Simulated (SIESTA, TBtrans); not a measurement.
**1 layer of MgO(001) between Pd(100) leads: electron transport, first of a series**

Aim: the trend of the conductance over a series that starts from 1 layer of MgO(001) between Pd(100) leads. The current runs along the third cell vector; the first and last atoms are layers of the leads.

Calculated with SIESTA 5.4.2 and TBtrans 5.4.2; PBE, numerical atomic orbitals (DZP), PseudoDojo norm-conserving files converted to PSML; Green functions with half-infinite leads, in the first sound run; inputs show where later runs differ.

In doubt: a PseudoDojo file used here is known to give poor structures and forces, which bears on pressures, cells, forces and phonons.

## Step 1: Set-up

The cell holds 15 atoms: 13 Pd, 1 O and 1 Mg. Cell: a = 2.786 Å, b = 2.786 Å, c = 27.940 Å, α = 90.0°, β = 90.0°, γ = 90.0°. Regions: left electrode layer, 4 atoms (4 Pd); scattering region, 7 atoms (5 Pd, 1 O and 1 Mg); right electrode layer, 4 atoms (4 Pd). The structure's axis is c.

Coordinates:

```xyz
15
Lattice="2.7860 0.0000 0.0000 0.0000 2.7860 0.0000 0.0000 0.0000 27.9400" Properties=species:S:1:pos:R:3 pbc="T T T"
Pd    0.0000    0.0000    0.9850
Pd    1.3930    1.3930    2.9550
Pd    0.0000    0.0000    4.9250
Pd    1.3930    1.3930    6.8950
Pd    0.0000    0.0000    8.8650
Pd    1.3930    1.3930   10.8350
O     1.3930    1.3930   12.9850
Mg    0.0000    0.0000   12.9850
Pd    1.3930    1.3930   15.1350
Pd    0.0000    0.0000   17.1050
Pd    1.3930    1.3930   19.0750
Pd    0.0000    0.0000   21.0450
Pd    1.3930    1.3930   23.0150
Pd    0.0000    0.0000   24.9850
Pd    1.3930    1.3930   26.9550
```

## Step 2: The electrode

First the electrode alone: a periodic run of one principal layer, saved for the self-energies. Its Fermi level is the reference for all that follows.

The input, ELEC.fdf:

```
SystemLabel ELEC
NumberOfAtoms 4
NumberOfSpecies 3
%block ChemicalSpeciesLabel
  1 46 Pd
  2 8 O
  3 12 Mg
%endblock ChemicalSpeciesLabel
LatticeConstant 1.0 Ang
%block LatticeVectors
  2.786001 0.000000 0.000000
  0.000000 2.786001 0.000000
  0.000000 0.000000 7.880000
%endblock LatticeVectors
AtomicCoordinatesFormat Ang
%block AtomicCoordinatesAndAtomicSpecies
  0.000000 0.000000 0.985000 1
  1.393000 1.393000 2.955000 1
  0.000000 0.000000 4.925000 1
  1.393000 1.393000 6.895000 1
%endblock AtomicCoordinatesAndAtomicSpecies
XC.Functional GGA
XC.Authors PBE
PAO.BasisSize DZP
PAO.EnergyShift 0.01 Ry
PAO.SplitNorm 0.15
Mesh.Cutoff 300 Ry
ElectronicTemperature 300 K
Spin non-polarized
MaxSCFIterations 200
SCF.MustConverge true
SCF.DM.Tolerance 0.0001
SCF.H.Tolerance 0.001 eV
SCF.Mixer.Method Pulay
SCF.Mixer.Weight 0.05
SCF.Mixer.History 10
WriteMullikenPop 1
%block kgrid.MonkhorstPack
  10 0 0 0.0
  0 10 0 0.0
  0 0 12 0.0
%endblock kgrid.MonkhorstPack
Diag.ParallelOverK true
TS.HS.Save true
TS.DE.Save true
```

Run with:

```bash
$ OMP_NUM_THREADS=1 mpirun -n 4 siesta ELEC.fdf > s0.lead.out
```

What it wrote:

```text
[set-up: chosen lines alone; mixer, timer, moment and ruler lines and repeats of a warning are left out throughout]
                           *  WELCOME TO SIESTA  *
reinit: Reading from file ELEC.fdf
reinit: System Label: ELEC
Semicore shell(s) with  8 electrons included in the valence for Pd
Semicore shell(s) with  8 electrons included in the valence for Mg
%block PAO.Basis                 # Define Basis set
# WARNING: This information might be incomplete!
Pd                    5                    # Species label, number of l-shells
 n=4   0   1                         # n, l, Nzeta
   2.568
   1.000
 n=5   0   2                         # n, l, Nzeta
   7.504      5.540
   1.000      1.000
 n=4   1   1                         # n, l, Nzeta
   2.914
   1.000
 n=5   1   1                         # n, l, Nzeta
   7.504
   1.000
 n=4   2   2                         # n, l, Nzeta
   4.908      3.224
   1.000      1.000
O                     2                    # Species label, number of l-shells
 n=2   0   2                         # n, l, Nzeta
   3.532      2.299
   1.000      1.000
 n=2   1   2 P   1                   # n, l, Nzeta, Polarization, NzetaPol
   4.300      2.782
   1.000      1.000
Mg                    4                    # Species label, number of l-shells
 n=2   0   1                         # n, l, Nzeta
   2.332
   1.000
 n=3   0   2                         # n, l, Nzeta
   7.124      5.248
   1.000      1.000
 n=2   1   1                         # n, l, Nzeta
   2.593
   1.000
 n=3   1   1                         # n, l, Nzeta
   7.124
   1.000
%endblock PAO.Basis
siesta: System type = bulk
initatomlists: Number of atoms, orbitals, and projectors:      4    76    72
redata: Spin configuration                          = none
redata: Mesh Cutoff                                 =   300.0000 Ry
redata: Max. number of SCF Iter                     =      200
Total number of electrons:    72.000000
siesta: k-grid: Number of k-points = 660
Attempting to read DM from file... Failed...
InitMesh: MESH = 30 x 30 x 90 = 81000
InitMesh: Mesh cutoff (required, used) =   300.000   320.466 Ry
[...]
iscf     Eharris(eV)        E_KS(eV)     FreeEng(eV)     dDmax    Ef(eV) dHmax(eV)
   scf:    1   -14725.057125   -14742.660326   -14742.678806  0.466434 -4.841971  2.662520
   scf:    2   -14743.026664   -14742.847388   -14742.866077  0.018898 -4.928689  2.325930
   scf:    3   -14743.662097   -14743.442503   -14743.462160  0.126323 -5.528713  0.020586
   scf:    4   -14743.442671   -14743.442655   -14743.462386  0.002523 -5.523329  0.028865
   scf:    5   -14743.442400   -14743.442531   -14743.462497  0.002480 -5.542450  0.002023
   scf:    6   -14743.442509   -14743.442523   -14743.462489  0.000555 -5.545752  0.008646
   scf:    7   -14743.442534   -14743.442531   -14743.462497  0.000511 -5.543014  0.001032
   scf:    8   -14743.442531   -14743.442531   -14743.462497  0.000015 -5.543115  0.000765
SCF Convergence by DM+H criterion
max |DM_out - DM_in|         :     0.0000151818
max |H_out - H_in|      (eV) :     0.0007647690
SCF cycle converged after 8 iterations
[...]
siesta: E_KS(eV) =           -14743.4425
[...]
Max    0.003963    constrained
[...]
siesta: Final energy (eV):
siesta:  Band Struct. =   -2363.093349
siesta:       Kinetic =    4937.401867
siesta:       Hartree =    2874.045468
siesta:         Edftu =       0.000000
siesta:       Eso     =       0.000000
siesta:    Ext. field =       0.000000
siesta:         Exch. =   -2170.449591
siesta:         Corr. =    -130.508241
siesta:     Bulk bias =       0.000000
siesta:   Exch.-corr. =   -2300.957832
siesta:  Ion-electron =  -11146.186154
siesta:       Ion-ion =   -9107.745880
siesta:       Ekinion =       0.000000
siesta: D3 dispersion =       0.000000
siesta:         Total =  -14743.442531
siesta:         Fermi =      -5.543115
[...]
WARNING: BASIS_ENTHALPY and BASIS_HARRIS_ENTHALPY files are deprecated. They will be removed in future releases.
[...]
Mulliken Atomic Populations:
Atom #   charge [q] valence [e]  Species
     1    -0.000000   18.000000  Pd
     2     0.000000   18.000000  Pd
     3    -0.000000   18.000000  Pd
     4     0.000000   18.000000  Pd
--------------------
 Total     0.000000
[...]
Job completed
Job completed
```

Wall time 13 s (4 MPI ranks of Intel Xeon Platinum 8375C at 2.90GHz (Ice Lake), shared host); peak memory 0.76 GiB.

This step gave:

```
free energy                                    : -14743.4625 eV
Fermi energy                                   : -5.543 eV
orbitals                                       : 76
largest coupling past the next principal layer : 0 eV
```

SIESTA lists orbital radii in bohr. The longest on the lead's atoms, 7.50 bohr, is 3.97 Å, so two such orbitals overlap up to 7.94 Å; the nearest atoms of layers two apart are 10.05 Å apart. The projectors of the pseudopotentials let the Hamiltonian reach a little farther than the overlap.

A principal layer may touch only the next one. The stored Hamiltonian has no element past the next layer.

## Step 3: Self-consistent junction, 0 V, 15 atoms, case layers 1

This step: PBE, numerical atomic orbitals (DZP), PseudoDojo norm-conserving files converted to PSML; periodic run of the junction (SIESTA 5.4.2).

The junction runs as a periodic cell, and its Hamiltonian is saved for the transmission.

The input, DEV.fdf:

```
SystemLabel DEV
NumberOfAtoms 15
NumberOfSpecies 3
%block ChemicalSpeciesLabel
  1 46 Pd
  2 8 O
  3 12 Mg
%endblock ChemicalSpeciesLabel
LatticeConstant 1.0 Ang
%block LatticeVectors
  2.786001 0.000000 0.000000
  0.000000 2.786001 0.000000
  0.000000 0.000000 27.940000
%endblock LatticeVectors
AtomicCoordinatesFormat Ang
%block AtomicCoordinatesAndAtomicSpecies
  0.000000 0.000000 0.985000 1
  1.393000 1.393000 2.955000 1
  0.000000 0.000000 4.925000 1
  1.393000 1.393000 6.895000 1
  0.000000 0.000000 8.865000 1
  1.393000 1.393000 10.835000 1
  1.393000 1.393000 12.985000 2
  0.000000 0.000000 12.985000 3
  1.393000 1.393000 15.135000 1
  0.000000 0.000000 17.105000 1
  1.393000 1.393000 19.075000 1
  0.000000 0.000000 21.045000 1
  1.393000 1.393000 23.015000 1
  0.000000 0.000000 24.985000 1
  1.393000 1.393000 26.955000 1
%endblock AtomicCoordinatesAndAtomicSpecies
XC.Functional GGA
XC.Authors PBE
PAO.BasisSize DZP
PAO.EnergyShift 0.01 Ry
PAO.SplitNorm 0.15
Mesh.Cutoff 300 Ry
ElectronicTemperature 300 K
Spin non-polarized
MaxSCFIterations 200
SCF.MustConverge true
SCF.DM.Tolerance 0.0001
SCF.H.Tolerance 0.001 eV
SCF.Mixer.Method Pulay
SCF.Mixer.Weight 0.05
SCF.Mixer.History 10
WriteMullikenPop 1
%block kgrid.MonkhorstPack
  10 0 0 0.0
  0 10 0 0.0
  0 0 2 0.0
%endblock kgrid.MonkhorstPack
%block TS.Elecs
  Left
  Right
%endblock TS.Elecs
%block TS.Elec.Left
  HS ELEC.TSHS
  DM-init bulk
  chemical-potential Left
  semi-inf-direction -A3
  electrode-position 1
  bulk true
  Eta 0.0001 eV
  Out-of-core true
  tbt.Out-of-core false
%endblock TS.Elec.Left
%block TS.Elec.Right
  HS ELEC.TSHS
  DM-init bulk
  chemical-potential Right
  semi-inf-direction +A3
  electrode-position end -1
  bulk true
  Eta 0.0001 eV
  Out-of-core true
  tbt.Out-of-core false
%endblock TS.Elec.Right
%block TS.ChemPots
  Left
  Right
%endblock TS.ChemPots
%block TS.ChemPot.Left
  mu V/2
  contour.eq
    begin
      C-Left
      T-Left
    end
%endblock TS.ChemPot.Left
%block TS.Contour.C-Left
  part circle
  from -110.0 eV + V/2 to -10 kT + V/2
  points 40
  method g-legendre
%endblock TS.Contour.C-Left
%block TS.Contour.T-Left
  part tail
  from prev to inf
  points 10
  method g-fermi
%endblock TS.Contour.T-Left
%block TS.ChemPot.Right
  mu -V/2
  contour.eq
    begin
      C-Right
      T-Right
    end
%endblock TS.ChemPot.Right
%block TS.Contour.C-Right
  part circle
  from -110.0 eV - V/2 to -10 kT - V/2
  points 40
  method g-legendre
%endblock TS.Contour.C-Right
%block TS.Contour.T-Right
  part tail
  from prev to inf
  points 10
  method g-fermi
%endblock TS.Contour.T-Right
TS.Elecs.Neglect.Principal true
TS.Contours.Eq.Pole 2.5 eV
%block TS.Contours.nEq
  neq
%endblock TS.Contours.nEq
%block TS.Contour.nEq.neq
  part line
  from -|V|/2 - 5 kT to |V|/2 + 5 kT
  delta 0.02 eV
  method mid-rule
%endblock TS.Contour.nEq.neq
Diag.ParallelOverK true
SaveElectrostaticPotential true
DM.UseSaveDM true
SolutionMethod diagon
TS.HS.Save true
```

Run with:

```bash
$ OMP_NUM_THREADS=1 mpirun -n 4 siesta DEV.fdf > s0.scf0.out
```

What it wrote:

```text
[set-up: chosen lines alone; mixer, timer, moment and ruler lines and repeats of a warning are left out throughout]
                           *  WELCOME TO SIESTA  *
reinit: Reading from file DEV.fdf
reinit: System Label: DEV
Semicore shell(s) with  8 electrons included in the valence for Pd
Semicore shell(s) with  8 electrons included in the valence for Mg
# WARNING: This information might be incomplete!
siesta: System type = bulk
initatomlists: Number of atoms, orbitals, and projectors:     15   269   255
redata: Spin configuration                          = none
redata: Mesh Cutoff                                 =   300.0000 Ry
redata: Max. number of SCF Iter                     =      200
Total number of electrons:   250.000000
siesta: k-grid: Number of k-points = 116
Attempting to read DM from file... Failed...
InitMesh: MESH = 30 x 30 x 300 = 270000
InitMesh: Mesh cutoff (required, used) =   300.000   318.634 Ry
[...]
iscf     Eharris(eV)        E_KS(eV)     FreeEng(eV)     dDmax    Ef(eV) dHmax(eV)
   scf:    1   -49910.467763   -49978.689446   -49978.743823  1.456654 -4.839383  7.334336
   scf:    2   -49975.673475   -49978.184953   -49978.240826  0.045702 -4.900478 14.772013
   scf:    3   -49977.746724   -49979.440447   -49979.495980  0.018994 -4.913156  7.652306
   scf:    4   -49979.413887   -49979.951326   -49980.007551  0.023596 -4.944816  5.900532
   scf:    5   -49981.415315   -49981.077067   -49981.133981  0.080973 -5.090294  6.667329
   scf:    6   -49979.160700   -49980.990676   -49981.047852  0.017777 -5.113700  7.992932
   scf:    7   -49981.976327   -49982.052080   -49982.109029  0.086121 -5.283491  7.951559
   scf:    8   -49982.431141   -49982.283174   -49982.340550  0.021319 -5.287003  5.167942
   scf:    9   -49982.317705   -49982.353793   -49982.411443  0.019661 -5.310852  3.036893
   scf:   10   -49982.453450   -49982.453162   -49982.511106  0.046725 -5.381817  0.615716
   scf:   11   -49982.452870   -49982.457931   -49982.515959  0.005172 -5.381212  1.086499
   scf:   12   -49982.464372   -49982.463051   -49982.521460  0.006388 -5.377878  0.419338
   scf:   13   -49982.466190   -49982.465215   -49982.523835  0.008991 -5.374495  0.129809
   scf:   14   -49982.464837   -49982.465323   -49982.523982  0.002171 -5.374546  0.128513
   scf:   15   -49982.464965   -49982.465395   -49982.524067  0.000758 -5.373463  0.096615
   scf:   16   -49982.465395   -49982.465500   -49982.524173  0.000641 -5.374189  0.060271
   scf:   17   -49982.465594   -49982.465555   -49982.524234  0.000560 -5.373893  0.041967
   scf:   18   -49982.465667   -49982.465620   -49982.524313  0.001186 -5.374408  0.033188
   scf:   19   -49982.465672   -49982.465655   -49982.524361  0.000992 -5.374609  0.016252
   scf:   20   -49982.465649   -49982.465654   -49982.524372  0.000709 -5.375011  0.021145
   scf:   21   -49982.465649   -49982.465653   -49982.524373  0.000187 -5.375200  0.021554
   scf:   22   -49982.465652   -49982.465653   -49982.524372  0.000201 -5.375258  0.015921
   scf:   23   -49982.465651   -49982.465653   -49982.524377  0.000479 -5.375637  0.012246
   scf:   24   -49982.465651   -49982.465652   -49982.524378  0.000117 -5.375766  0.010650
   scf:   25   -49982.465646   -49982.465649   -49982.524380  0.000347 -5.376003  0.009046
   scf:   26   -49982.465644   -49982.465647   -49982.524381  0.000187 -5.376092  0.007851
   scf:   27   -49982.465645   -49982.465646   -49982.524383  0.000254 -5.376074  0.002784
   scf:   28   -49982.465649   -49982.465647   -49982.524383  0.000069 -5.375994  0.002786
   scf:   29   -49982.465647   -49982.465647   -49982.524383  0.000050 -5.376001  0.000754
SCF Convergence by DM+H criterion
max |DM_out - DM_in|         :     0.0000495456
max |H_out - H_in|      (eV) :     0.0007537916
SCF cycle converged after 29 iterations
[...]
siesta: E_KS(eV) =           -49982.4656
[...]
Max    1.187549    constrained
[...]
siesta: Final energy (eV):
siesta:  Band Struct. =   -8213.783559
siesta:       Kinetic =   17287.619776
siesta:       Hartree =   10559.744849
siesta:         Edftu =       0.000000
siesta:       Eso     =       0.000000
siesta:    Ext. field =       0.000000
siesta:         Exch. =   -7369.484269
siesta:         Corr. =    -443.479013
siesta:     Bulk bias =       0.000000
siesta:   Exch.-corr. =   -7812.963281
siesta:  Ion-electron =  -40023.588773
siesta:       Ion-ion =  -29993.278218
siesta:       Ekinion =       0.000000
siesta: D3 dispersion =       0.000000
siesta:         Total =  -49982.465647
siesta:         Fermi =      -5.376001
siesta: Atomic forces (eV/Ang):
siesta:      1   -0.000002   -0.000002    0.016886
siesta:      2    0.000002    0.000002    0.016862
siesta:      3   -0.000002   -0.000002   -0.024402
siesta:      4    0.000002    0.000002   -0.027450
siesta:      5   -0.000002   -0.000002   -0.201664
siesta:      6    0.000001    0.000001   -1.187503
siesta:      7    0.000007    0.000007   -0.022133
siesta:      8   -0.000008   -0.000008   -0.035592
siesta:      9    0.000001    0.000001    1.187549
siesta:     10   -0.000002   -0.000002    0.201992
siesta:     11    0.000002    0.000002    0.031070
siesta:     12   -0.000002   -0.000002    0.023481
siesta:     13    0.000002    0.000002   -0.015187
siesta:     14   -0.000002   -0.000002   -0.019120
siesta:     15    0.000002    0.000002    0.000476
siesta: ----------------------------------------
siesta:    Tot   -0.000004   -0.000004   -0.054736
[...]
WARNING: BASIS_ENTHALPY and BASIS_HARRIS_ENTHALPY files are deprecated. They will be removed in future releases.
[...]
Mulliken Atomic Populations:
Atom #   charge [q] valence [e]  Species
     1    -0.000760   18.000760  Pd
     2     0.001035   17.998965  Pd
     3     0.000843   17.999157  Pd
     4     0.006489   17.993511  Pd
     5     0.019606   17.980394  Pd
     6    -0.036363   18.036363  Pd
     7    -0.941251    6.941251  O
     8     0.959650    9.040350  Mg
     9    -0.036063   18.036063  Pd
    10     0.019172   17.980828  Pd
    11     0.006586   17.993414  Pd
    12     0.000679   17.999321  Pd
    13     0.001349   17.998651  Pd
    14    -0.000391   18.000391  Pd
    15    -0.000581   18.000581  Pd
--------------------
 Total    -0.000000
[...]
Job completed
Job completed
```

Elapsed: 77 s, on 4 MPI ranks; peak memory 0.99 GiB.

This step gave:

```yaml
free_energy: -49982.5244 eV
fermi_energy: -5.376 eV
orbitals: 269
lead_step: -0.001936 eV
```

This run is periodic; the leads' self-energies come in only at the next step. Counted from each run's Fermi level, the end layer's on-site energies lie 0.0019 eV from those of the bulk electrode, a small step on average. The largest force on an atom between the electrode layers is 1.2 eV/Å, so this geometry lies well off its minimum at this level.

(Continued in part 2 of 4.)

[Logs are printed without paths, hosts, clocks, repeated set-up lines and the standing remarks that a program may print on its own settings, such as how far it seeks lower states.]

[Hosts, paths, dates, database ids (printed as entryN), source tags and the programs' standing remarks are cut or masked in the printed files.]

[The hand estimate by Mott's formula is printed only where it lies within 25 % of the full integral.]
